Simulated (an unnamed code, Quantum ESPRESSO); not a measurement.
# Work function of Ir(100), 5 layers, one monolayer of C on top sites, part 2 of 6

How much energy does it take to lift an electron out of Ir(100), 5 layers, one monolayer of C on top sites, and how far do the settings matter?

Quantum ESPRESSO 7.5; plane-wave DFT, PBE, GBRV ultrasoft pseudopotentials; geometry and cross-check by the unnamed code with PAW datasets.

So far. Step 2 (Geometry from the unnamed code): The relaxation lowers the energy by 232 meV an atom. Held were the atoms numbered 1, 2 and 3; the forces quoted are those on the free ones.

### Step 3. SCF with pw.x

A dipole correction (tefield, dipfield, eamp = 0) lets each face keep its own vacuum level; its ramp sits in the vacuum at emaxpos, and symmetry is switched off.

Level of this step: plane-wave DFT, PBE, GBRV ultrasoft pseudopotentials (Quantum ESPRESSO 7.5).

Input file scf.in:

```
&control
  prefix = 'scf'
  outdir = './out'
  pseudo_dir = './pseudo'
  calculation = 'scf'
  tprnfor = .true.
  tefield = .true.
  dipfield = .true.
/
&system
  ibrav = 0
  nat = 6
  ntyp = 2
  ecutwfc = 40
  ecutrho = 200
  occupations = 'smearing'
  smearing = 'mv'
  degauss = 0.02
  edir = 3
  emaxpos = 0.97
  eopreg = 0.04
  eamp = 0.0
/
&electrons
  conv_thr = 1e-07
  mixing_beta = 0.4
  electron_maxstep = 120
  mixing_mode = 'local-TF'
/
ATOMIC_SPECIES
  Ir  192.2170  ir_pbe_v1.2.uspp.F.UPF
  C   12.0110  c_pbe_v1.2.uspp.F.UPF
CELL_PARAMETERS angstrom
  2.71529003980000 0.00000000000000 0.00000000000000
  0.00000000000000 2.71529003980000 0.00000000000000
  0.00000000000000 0.00000000000000 26.68000000000000
ATOMIC_POSITIONS crystal
  Ir  0.000000000000 0.000000000000 0.311094452800
  Ir  0.500000000000 0.500000000000 0.383058470800
  Ir  0.000000000000 0.000000000000 0.455022488800
  Ir  0.500000000000 0.500000000000 0.527554208479
  Ir  0.000000000000 0.000000000000 0.604464963567
  C   -0.000000000000 0.000000000000 0.669543419818
K_POINTS automatic
  10 10 1 0 0 0
```

The run is started by

```bash
$ OMP_NUM_THREADS=1 mpirun -n 4 pw.x -nk 4 -in scf.in > scf.out
```

The log of the run:

```text
Program PWSCF v.7.5 starts
[citation notice left out]

     Parallel version (MPI & OpenMP), running on       4 processor cores
     Number of MPI processes:                 4
     Threads/MPI process:                     1

     MPI processes distributed on     1 nodes
[...]
Current dimensions of program PWSCF are:
     Max number of different atomic species (ntypx) = 10
     Max number of k-points (npk) =  40000
     Max angular momentum in pseudopotentials (lmaxx) =  4
     Presently no symmetry can be used with electric field

     K-points division:     npool     =       4
     Subspace diagonalization in iterative solution of the eigenvalue problem:
     a serial algorithm will be used

     G-vector sticks info
     --------------------
     sticks:   dense  smooth     PW     G-vecs:    dense   smooth      PW
     Sum         421     341    109                63583    45511    8319

     Using Slab Decomposition

     bravais-lattice index     =            0
     lattice parameter (alat)  =       5.1312  a.u.
     unit-cell volume          =    1327.4399 (a.u.)^3
     number of atoms/cell      =            6
     number of atomic types    =            2
     number of electrons       =        79.00
     number of Kohn-Sham states=           48
     kinetic-energy cutoff     =      40.0000  Ry
     charge density cutoff     =     200.0000  Ry
     scf convergence threshold =      1.0E-07
     mixing beta               =       0.4000
     number of iterations used =            8  local-TF  mixing
     Exchange-correlation= SLA  PW   PBE  PBE
                           (   1   4   3   4   0   0   0)

     celldm(1)=   5.131155  celldm(2)=   0.000000  celldm(3)=   0.000000
     celldm(4)=   0.000000  celldm(5)=   0.000000  celldm(6)=   0.000000

     crystal axes: (cart. coord. in units of alat)
               a(1) = (   1.000000   0.000000   0.000000 )
               a(2) = (   0.000000   1.000000   0.000000 )
               a(3) = (   0.000000   0.000000   9.825838 )

     reciprocal axes: (cart. coord. in units 2 pi/alat)
               b(1) = (  1.000000  0.000000  0.000000 )
               b(2) = (  0.000000  1.000000  0.000000 )
               b(3) = (  0.000000  0.000000  0.101772 )

     PseudoPot. # 1 for Ir read from file:
     ./pseudo/ir_pbe_v1.2.uspp.F.UPF
     Pseudo is Ultrasoft + core correction, Zval = 15.0
     Generated by new atomic code, or converted to UPF format
     Using radial grid of  983 points,  7 beta functions with:
                l(1) =   0
                l(2) =   0
                l(3) =   1
                l(4) =   1
                l(5) =   1
                l(6) =   2
                l(7) =   2
     Q(r) pseudized with  8 coefficients,  rinner =    1.400   1.400   1.400
                                                       1.400   1.400

     PseudoPot. # 2 for C  read from file:
     ./pseudo/c_pbe_v1.2.uspp.F.UPF
     Pseudo is Ultrasoft + core correction, Zval =  4.0
     Generated by new atomic code, or converted to UPF format
     Using radial grid of  721 points,  4 beta functions with:
                l(1) =   0
                l(2) =   0
                l(3) =   1
                l(4) =   1
     Q(r) pseudized with  8 coefficients,  rinner =    1.100   1.100   1.100

     atomic species   valence    mass     pseudopotential
     Ir               15.00   192.21700     Ir( 1.00)
     C                 4.00    12.01100     C ( 1.00)

     No symmetry found

   Cartesian axes

     site n.     atom                  positions (alat units)
         1        Ir     tau(   1) = (   0.0000000   0.0000000   3.0567637  )
         2        Ir     tau(   2) = (   0.5000000   0.5000000   3.7638705  )
         3        Ir     tau(   3) = (   0.0000000   0.0000000   4.4709773  )
         4        Ir     tau(   4) = (   0.5000000   0.5000000   5.1836622  )
         5        Ir     tau(   5) = (   0.0000000   0.0000000   5.9393748  )
         6        C      tau(   6) = (   0.0000000   0.0000000   6.5788252  )

     number of k points=    52  Marzari-Vanderbilt smearing, width (Ry)=  0.0200
                       cart. coord. in units 2pi/alat
        k(    1) = (   0.0000000   0.0000000   0.0000000), wk =   0.0200000
        k(    2) = (   0.0000000   0.1000000   0.0000000), wk =   0.0400000
        k(    3) = (   0.0000000   0.2000000   0.0000000), wk =   0.0400000
        k(    4) = (   0.0000000   0.3000000   0.0000000), wk =   0.0400000
        k(    5) = (   0.0000000   0.4000000   0.0000000), wk =   0.0400000
        k(    6) = (   0.0000000  -0.5000000   0.0000000), wk =   0.0200000
        k(    7) = (   0.1000000   0.0000000   0.0000000), wk =   0.0400000
        k(    8) = (   0.1000000   0.1000000   0.0000000), wk =   0.0400000
        k(    9) = (   0.1000000   0.2000000   0.0000000), wk =   0.0400000
        k(   10) = (   0.1000000   0.3000000   0.0000000), wk =   0.0400000
[...]
k(   52) = (  -0.5000000  -0.5000000   0.0000000), wk =   0.0200000

     Dense  grid:    63583 G-vectors     FFT dimensions: (  24,  24, 240)

     Smooth grid:    45511 G-vectors     FFT dimensions: (  24,  24, 216)

     Initial potential from superposition of free atoms

     starting charge      76.4998, renormalised to      79.0000

     negative rho (up, down):  1.824E+00 0.000E+00

     Adding external electric field

     Computed dipole along edir(3) :
        Dipole               -1.4055 Ry au,         -3.5723 Debye
        Dipole field         -0.0133 Ry au,

        Potential amp.        1.2880 Ry
        Total length         48.4012 bohr

     Starting wfcs are   64 randomized atomic wfcs

     Self-consistent Calculation

     iteration #  1     ecut=    40.00 Ry     beta= 0.40
     Davidson diagonalization with overlap
     ethr =  1.00E-02,  avg # of iterations =  9.1

     negative rho (up, down):  1.883E+00 0.000E+00

     Adding external electric field

     Computed dipole along edir(3) :
        Dipole                8.1549 Ry au,         20.7277 Debye
        Dipole field          0.0772 Ry au,

        Potential amp.       -7.4731 Ry
        Total length         48.4012 bohr

     total energy              =    -882.16174655 Ry
     estimated scf accuracy    <     773.99999357 Ry

[...]
total energy              =    -920.00098697 Ry
     estimated scf accuracy    <       0.00023123 Ry

     iteration # 74     ecut=    40.00 Ry     beta= 0.40
[...]
negative rho (up, down):  1.557E+00 0.000E+00

[...]
Dipole               -0.1078 Ry au,         -0.2739 Debye
[...]
total energy              =    -920.00098973 Ry
     estimated scf accuracy    <       0.00045779 Ry

     iteration # 75     ecut=    40.00 Ry     beta= 0.40
[...]
negative rho (up, down):  1.557E+00 0.000E+00

[...]
Dipole               -0.1077 Ry au,         -0.2737 Debye
[...]
total energy              =    -920.00099027 Ry
     estimated scf accuracy    <       0.00000101 Ry

     iteration # 76     ecut=    40.00 Ry     beta= 0.40
[...]
negative rho (up, down):  1.557E+00 0.000E+00

[...]
Dipole               -0.1073 Ry au,         -0.2726 Debye
[...]
total energy              =    -920.00098888 Ry
     estimated scf accuracy    <       0.00000029 Ry

     iteration # 77     ecut=    40.00 Ry     beta= 0.40
[...]
negative rho (up, down):  1.557E+00 0.000E+00

[...]
Dipole               -0.1070 Ry au,         -0.2720 Debye
[...]
total energy              =    -920.00098927 Ry
     estimated scf accuracy    <       0.00000258 Ry

     iteration # 78     ecut=    40.00 Ry     beta= 0.40
[...]
negative rho (up, down):  1.557E+00 0.000E+00

[...]
Dipole               -0.1067 Ry au,         -0.2713 Debye
[...]
total energy              =    -920.00098934 Ry
     estimated scf accuracy    <       0.00000040 Ry

     iteration # 79     ecut=    40.00 Ry     beta= 0.40
[...]
negative rho (up, down):  1.557E+00 0.000E+00

[...]
Dipole               -0.1068 Ry au,         -0.2715 Debye
[...]
total energy              =    -920.00098936 Ry
     estimated scf accuracy    <       0.00000073 Ry

     iteration # 80     ecut=    40.00 Ry     beta= 0.40
[...]
negative rho (up, down):  1.557E+00 0.000E+00

[...]
Dipole               -0.1059 Ry au,         -0.2692 Debye
[...]
End of self-consistent calculation

          k = 0.0000 0.0000 0.0000 (  5709 PWs)   bands (ev):

   -44.4225 -44.3570 -44.0552 -44.0079 -44.0079 -43.8627 -43.8627 -43.7531
   -43.6407 -43.6407 -43.5375 -43.5375 -43.2149 -43.1549 -43.1549  -6.1695
    -4.6943  -3.1438  -2.0339  -1.6034  -1.3769  -1.2991  -0.5737   0.1955
     1.0214   1.5940   1.9181   2.0919   2.0919   2.7609   2.7609   3.2720
     3.6821   3.7916   3.7916   4.1469   4.6481   5.2605   5.2744   5.2744
     5.6309   5.7388   6.2370   6.5343   6.5801   6.5801   7.0241   9.6319

          k = 0.0000 0.1000 0.0000 (  5669 PWs)   bands (ev):

   -44.4109 -44.3540 -44.1090 -44.0002 -43.9948 -43.9142 -43.8615 -43.7545
   -43.6729 -43.6367 -43.5744 -43.5365 -43.2122 -43.1924 -43.1523  -6.0400
    -4.4291  -2.9244  -1.8215  -1.3886  -1.1731  -1.0809  -0.3893   0.3434
     1.1076   1.7074   1.7966   1.9906   2.1691   2.4367   2.7480   2.9499
     3.4239   3.6048   4.1379   4.2465   4.5774   4.7414   4.7492   5.3132
     5.4851   5.7997   5.9410   6.3122   6.6892   6.7382   8.4886   9.3728

          k = 0.0000 0.2000 0.0000 (  5636 PWs)   bands (ev):

   -44.3840 -44.3492 -44.2168 -44.0273 -43.9970 -43.9791 -43.8593 -43.7929
   -43.7465 -43.6551 -43.6258 -43.5342 -43.2919 -43.2033 -43.1454  -5.6961
    -3.7032  -2.4337  -1.4566  -0.9672  -0.7620  -0.4512   0.3033   0.9456
     1.2675   1.4140   1.6817   2.0764   2.1548   2.2973   2.3558   2.6623
     3.1872   3.3462   3.7150   4.0337   4.3776   4.4632   4.6860   4.9400
     5.3650   5.6797   5.9112   6.3282   6.6923   7.5132   8.7356   9.8102

          k = 0.0000 0.3000 0.0000 (  5640 PWs)   bands (ev):

   -44.3793 -44.3507 -44.3312 -44.1264 -44.0288 -43.9495 -43.8880 -43.8599
   -43.8221 -43.7109 -43.6114 -43.5320 -43.4078 -43.1962 -43.1369  -5.2415
    -2.7576  -2.0850  -1.3337  -0.5751  -0.5276   0.4280   0.7042   1.0669
     1.4081   1.6625   2.0347   2.0786   2.2804   2.3683   2.4486   2.4966
     2.9492   3.1745   3.4225   3.9560   4.0946   4.3274   4.9988   5.0857
     5.4206   5.6684   6.3421   6.4639   6.5373   7.3091   9.4976   9.9498

          k = 0.0000 0.4000 0.0000 (  5654 PWs)   bands (ev):

   -44.4368 -44.4165 -44.3486 -44.1519 -44.0695 -43.9826 -43.9190 -43.8699
   -43.8670 -43.7376 -43.5989 -43.5312 -43.4964 -43.1915 -43.1301  -4.8241
    -2.0804  -2.0217  -1.3434  -0.5203  -0.1321   0.2028   0.9774   1.2491
     1.4947   1.7115   1.9760   2.1368   2.1538   2.2316   2.7432   2.8746
     3.1707   3.1977   3.8388   3.9474   4.3845   4.7594   4.9845   5.6346
     5.9319   6.1211   6.3703   6.6356   7.1392   7.6440   9.6341  10.0607

          k = 0.0000-0.5000 0.0000 (  5662 PWs)   bands (ev):

   -44.4682 -44.4472 -44.3555 -44.1417 -44.0945 -44.0172 -43.9010 -43.8858
   -43.8762 -43.7468 -43.5937 -43.5313 -43.5287 -43.1900 -43.1275  -4.6449
    -2.0354  -1.9574  -1.2833  -0.5709   0.0637   0.1250   1.3149   1.3223
     1.4424   1.4718   1.9888   2.0234   2.0382   2.1109   2.7463   3.0719
     3.1542   3.4866   3.7006   3.9188   4.9940   5.2600   5.2809   5.2848
     6.1715   6.2670   6.7392   7.1958   8.1854   8.2047   8.8546   9.2739

[...]
the Fermi energy is     5.5296 ev

!    total energy              =    -920.00098935 Ry
     estimated scf accuracy    <       0.00000003 Ry
     smearing contrib. (-TS)   =       0.00032885 Ry
     internal energy E=F+TS    =    -920.00131820 Ry

     The total energy is F=E-TS. E is the sum of the following terms:
     one-electron contribution =   -9433.88192057 Ry
     hartree contribution      =    4737.44791627 Ry
     xc contribution           =    -255.20512750 Ry
     ewald contribution        =    4031.63770745 Ry
     electric field correction =       0.00010615 Ry

     convergence has been achieved in  80 iterations

     negative rho (up, down):  1.557E+00 0.000E+00

     Forces acting on atoms (cartesian axes, Ry/au):

     atom    1 type  1   force =    -0.00000003   -0.00000004    0.02069194
     atom    2 type  1   force =     0.00000014    0.00000006   -0.03242611
     atom    3 type  1   force =    -0.00000009    0.00000002    0.01107701
     atom    4 type  1   force =    -0.00000005    0.00000005    0.00160128
     atom    5 type  1   force =    -0.00000002   -0.00000011   -0.00305566
     atom    6 type  2   force =     0.00000005    0.00000003    0.00211154

     Total force =     0.040233     Total SCF correction =     0.001507

[...]
=------------------------------------------------------------------------------=
   JOB DONE.
=------------------------------------------------------------------------------=
[key lines of the parts left out:]
Dipole field         -0.0010 Ry au,
```

Read from the output:

```
free energy             : -12517.2511 eV
Fermi energy            : 5.530 eV
dipole along the normal : -0.05605 e·Å
```

The run needed 80 iterations to bring the estimated error under 1e-07 Ry; the largest force on any atom, held or free, is 0.83 eV/Å.

### Step 4. Electrostatic potential

The vacuum level is read from the electrostatic potential (plot_num = 11), averaged over planes.

Input file pot.in:

```
&inputpp
  prefix = 'scf'
  outdir = './out'
  filplot = 'pot.dat'
  plot_num = 11
/
```

The run is started by

```bash
$ OMP_NUM_THREADS=1 mpirun -n 4 pp.x -in pot.in > pot.out
```

The log of the run:

```text
[banner, memory and clock lines left out]
Program POST-PROC v.7.5 starts

          URL

     ./out/scf.save/

     IMPORTANT: XC functional enforced from input :
     Exchange-correlation= PBE
                           (   1   4   3   4   0   0   0)
     Any further DFT definition will be discarded
     Please, verify this is what you really want

     negative rho (up, down):  1.557E+00 0.000E+00

     Adding external electric field

     Computed dipole along edir(3) :
        Dipole               -0.1059 Ry au,         -0.2692 Debye
        Dipole field         -0.0010 Ry au,

        Potential amp.        0.0970 Ry
        Total length         48.4012 bohr

     Calling punch_plot, plot_num =  11

     Adding external electric field

     Computed dipole along edir(3) :
        Dipole               -0.1059 Ry au,         -0.2692 Debye
        Dipole field         -0.0010 Ry au,

        Potential amp.        0.0970 Ry
        Total length         48.4012 bohr

     Writing data to file  pot.dat
     Message from routine chdens:
     namelist plot not found or invalid, exiting
```

Read from the output:

```
work function of the upper face                                       : 6.895 eV
slope of the potential above                                          : 1.62e-5 eV/Å
upper vacuum line continued to the top atoms, over the Fermi level    : 6.895 eV
work function of the lower face                                       : 5.520 eV
slope of the potential below                                          : -1.23e-4 eV/Å
lower vacuum line continued to the bottom atoms, over the Fermi level : 5.519 eV
```

The potential energy, planar mean oscillates, so the rows of the table below give means over windows of 2 Å about each position, cut where the curve ends. Its maxima inside the range that stand out by 2 % of the span (Å: eV): 9.2: -3.89, 11.2: -4.35, 13.1: -3.97, 15.1: -2.97, 17.2: -0.420, 25.6: 6.90. Its minima: 8.3: -22.3, 10.2: -23.0, 12.1: -23.0, 14.1: -22.7, 16.1: -22.7, 17.9: -7.89.

Electrostatic potential energy of an electron, with the sawtooth; zero at the Fermi level. Table of potential energy, planar mean by z; means over each step:

| z (Å) | potential energy, planar mean (eV) |
| --- | --- |
| 1.00 | 5.54 |
| 3.00 | 5.52 |
| 5.00 | 5.49 |
| 7.00 | -0.0236 |
| 9.00 | -14.0 |
| 11.00 | -14.5 |
| 13.00 | -14.2 |
| 15.00 | -12.8 |
| 17.00 | -9.56 |
| 19.00 | 4.09 |
| 21.00 | 6.89 |
| 23.00 | 6.90 |
| 25.00 | 6.89 |

Electrostatic potential energy in the ca plane at fractional y = 0.000, with atoms of Ir and C within 0.2 Å of it. With pseudopotentials it is smooth inside the atoms' cores, unlike the true potential.

Values in eV, 5 rows by 16 columns, each cell a mean:
```
-11   1 -30 -70  -6   1 -31 -69 -29 -23   6   7   7   7   7   7
 -2  -1  -6 -18  -1   0  -6 -18  -2   1   6   7   7   7   7   7
  0  -2  -1  -4   0  -1  -1  -4   2   4   7   7   7   7   7   7
 -4   0 -14 -38  -2   0 -14 -38  -9  -5   6   7   7   7   7   7
-15   2 -37 -78  -8   2 -38 -78 -42 -35   6   7   7   7   7   7
```
Columns run along c (16.0 Å, from fractional 0.34 to 0.94 of the cell; values clipped at the 3rd and 97th percentile), rows up along a (2.7 Å). Atoms in or near the plane, at fractional coordinates: Ir at (0.46, 0.00), Ir at (0.60, 0.00), C at (0.67, 0.00).

The vacuum is flat to 0.1 meV/Å, so its level is well defined. Inside the slab the curve depends on the local part of the pseudopotentials; only the vacuum level has a meaning of its own.

### Step 5. Planar and running averages

average.x takes the planar mean and smooths it over a window of one repeat.

Input file avg.in:

```
1
pot.dat
1.0
556
3
3.6282741593
```

The run is started by

```bash
$ OMP_NUM_THREADS=1 average.x < avg.in > avg.out
```

The log of the run:

```text
[banner, memory and clock lines left out]
Program AVERAGE v.7.5 starts

          URL

     Reading header from file  pot.dat
     Reading data from file  pot.dat
     Output written to file avg.dat

[...]
```

This step gave:

```
average.x's running mean inside the slab, on the run's own zero                  : -8.606 eV
mean potential by an exact Fourier window inside the slab, on the run's own zero : -8.605 eV
```

The potential energy (planar mean) oscillates, so the rows of the table below give means over windows of 1.97 Å about each position, cut where the curve ends. Its maxima inside the range that stand out by 2 % of the span (Å: eV): 9.3: -3.86, 11.1: -4.35, 13.1: -3.97, 15.1: -2.99, 17.2: -0.410, 25.6: 6.90. Its minima: 8.3: -22.3, 10.2: -23.0, 12.1: -23.0, 14.1: -22.8, 16.2: -22.6, 17.8: -7.91.

Electrostatic potential energy of an electron, with the sawtooth; zero at the Fermi level; window 1.9200 Å. The potential energy by z; means over each step:

| z (Å) | planar mean (eV) | running mean (eV) |
| --- | --- | --- |
| 0.98 | 5.54 | 5.63 |
| 2.96 | 5.52 | 5.52 |
| 4.93 | 5.50 | 5.47 |
| 6.90 | 1.27 | -0.427 |
| 8.87 | -13.7 | -13.3 |
| 10.84 | -14.2 | -14.1 |
| 12.80 | -14.1 | -14.0 |
| 14.78 | -12.8 | -13.0 |
| 16.75 | -11.1 | -9.93 |
| 18.71 | 2.07 | 2.30 |
| 20.69 | 6.88 | 6.85 |
| 22.66 | 6.90 | 6.90 |
| 24.62 | 6.90 | 6.88 |
| 26.60 | 6.54 | 6.41 |

Where the running mean is not flat inside, average.x's window, rounded to the grid, doesn't match the spacings there.

[end of part 2 of 6]

[Logs are printed without paths, hosts, clocks, repeated set-up lines and the standing remarks that a program may print on its own settings, such as how far it seeks lower states.]

[Hosts, paths, dates, database ids (printed as entryN), source tags and the programs' standing remarks are cut or masked in the printed files.]

[Maps of the electrostatic potential energy from the unnamed code leave out the sawtooth potential of an applied field or a dipole correction, so their vacuum need not be flat; planar profiles and work functions include it.]
